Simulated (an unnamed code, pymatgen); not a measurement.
**Powder pattern of K3Al**

Space group Pm-3m (no. 221), a = 5.7601 Å.

| site | atom | x | y | z |
| --- | --- | --- | --- | --- |
| 3c | K | 1/2 | 1/2 | 0 |
| 1a | Al | 0 | 0 | 0 |

A made-up structure: cell and coordinates come from a PBE relaxation of a made-up starting structure.

Give the powder pattern for Cu Kα1 X-rays, λ = 1.54056 Å, 2θ from 10° to 105° (the 25 strongest lines; isotropic B of 0.89 Å² (K) and 1.14 Å² (Al)).

```tsv
2θ (°)	d (Å)	I	hkl
15.370	5.7601	2.4	100
21.803	4.0730	2.2	110
26.785	3.3256	100.0	111
31.026	2.8801	49.1	200
34.798	2.5760	1.2	210
38.242	2.3516	0.8	211
44.449	2.0365	30.9	220
47.304	1.9200	0.5	221, 300
50.033	1.8215	0.3	310
52.658	1.7367	34.0	311
55.193	1.6628	9.6	222
57.653	1.5976	0.2	320
60.048	1.5395	0.3	321
64.675	1.4400	4.0	400
66.922	1.3970	0.2	410, 322
69.132	1.3577	0.1	411, 330
71.310	1.3215	11.2	331
73.460	1.2880	10.1	420
75.586	1.2570	0.1	421
81.858	1.1758	7.0	422
85.981	1.1296	0.1	431, 510
88.033	1.1085	7.5	511, 333
92.132	1.0696	0.1	432, 520
98.309	1.0183	2.2	440
104.584	0.9736	7.9	531
```

The strongest lines are 111 at 26.79°, 200 at 31.03° and 311 at 52.66°. These are simulated lines (pymatgen; kinematic powder X-ray diffraction, neutral independent atoms without anomalous dispersion, Lorentz-polarisation factor of an unpolarised beam without monochromator).

Intensity goes as |F|² × multiplicity × Lorentz-polarisation factor, with F = Σ f exp(−B s²) × Σ exp 2πi(hx + ky + lz) over the elements, s = sin θ/λ (f in electrons):

| hkl | s (Å⁻¹) | K: f·T × phase sum | Al: f·T × phase sum | abs F | m | LP | I |
| --- | --- | --- | --- | --- | --- | --- | --- |
| 111 | 0.150 | 14.94 × (3.00) | 9.81 × (1.00) | 54.6 | 8 | 34.4 | 100.0 |
| 321 | 0.325 | 9.56 × (-1.00) | 6.73 × (1.00) | 2.8 | 48 | 5.8 | 0.3 |
| 200 | 0.174 | 14.13 × (3.00) | 9.29 × (1.00) | 51.7 | 6 | 25.2 | 49.1 |

For 111, |F| is 100 % of what all atoms in phase would give; for 321 it is 8 %.

Predict the lines for neutrons of λ = 1.909 Å, 5° to 110° (lines of intensity 0.5 or more), with isotropic B of 1.46 Å² (K) and 1.92 Å² (Al).

```tsv
2θ (°)	d (Å)	I	hkl
33.359	3.3256	100.0	111
38.710	2.8801	55.8	200
55.899	2.0365	54.2	220
66.678	1.7367	77.7	311
70.064	1.6628	23.6	222
83.033	1.4400	13.2	400
92.491	1.3215	45.0	331
95.646	1.2880	43.0	420
108.545	1.1758	37.5	422
```

The strongest lines are 111 at 33.36°, 311 at 66.68° and 200 at 38.71°. Calculated with pymatgen: kinematic powder neutron diffraction, constant wavelength, bound coherent scattering lengths of natural elements, Lorentz factor 1/(sin² θ cos θ), nuclear scattering alone.

Intensity goes as |F|² × multiplicity × Lorentz factor, with F = Σ b exp(−B s²) × Σ exp 2πi(hx + ky + lz) over the elements, s = sin θ/λ (b in fm):

| hkl | s (Å⁻¹) | K: b·T × phase sum | Al: b·T × phase sum | abs F | m | L | I |
| --- | --- | --- | --- | --- | --- | --- | --- |
| 111 | 0.150 | 3.55 × (3.00) | 3.30 × (1.00) | 14.0 | 8 | 12.7 | 100.0 |
| 222 | 0.301 | 3.22 × (3.00) | 2.90 × (1.00) | 12.5 | 8 | 3.7 | 23.6 |
| 420 | 0.388 | 2.95 × (3.00) | 2.58 × (1.00) | 11.4 | 24 | 2.7 | 43.0 |

For 111, |F| is 100 % of what all atoms in phase would give; for 420 it is 100 %.

Scattering powers: K Z = 19, b = 3.67 fm and Al Z = 13, b = 3.449 fm.

Run times and hardware (K3Al), all on 4 threads of AMD EPYC 9B45 (Zen 5), shared host:

| program | run | level | atoms | k-mesh | cutoff | wall time |
| --- | --- | --- | --- | --- | --- | --- |
| pymatgen | X-ray powder pattern | – | – | – | – | 0.79 s |
| pymatgen | neutron powder pattern | – | – | – | – | 0.79 s |
| unnamed code | cell relaxation | PBE | 4 | 5×5×5 | 420 eV | 0.93 s |

[Logs are printed without paths, hosts, clocks, repeated set-up lines and the standing remarks that a program may print on its own settings, such as how far it seeks lower states.]

[A formula made up here can match a known compound.]
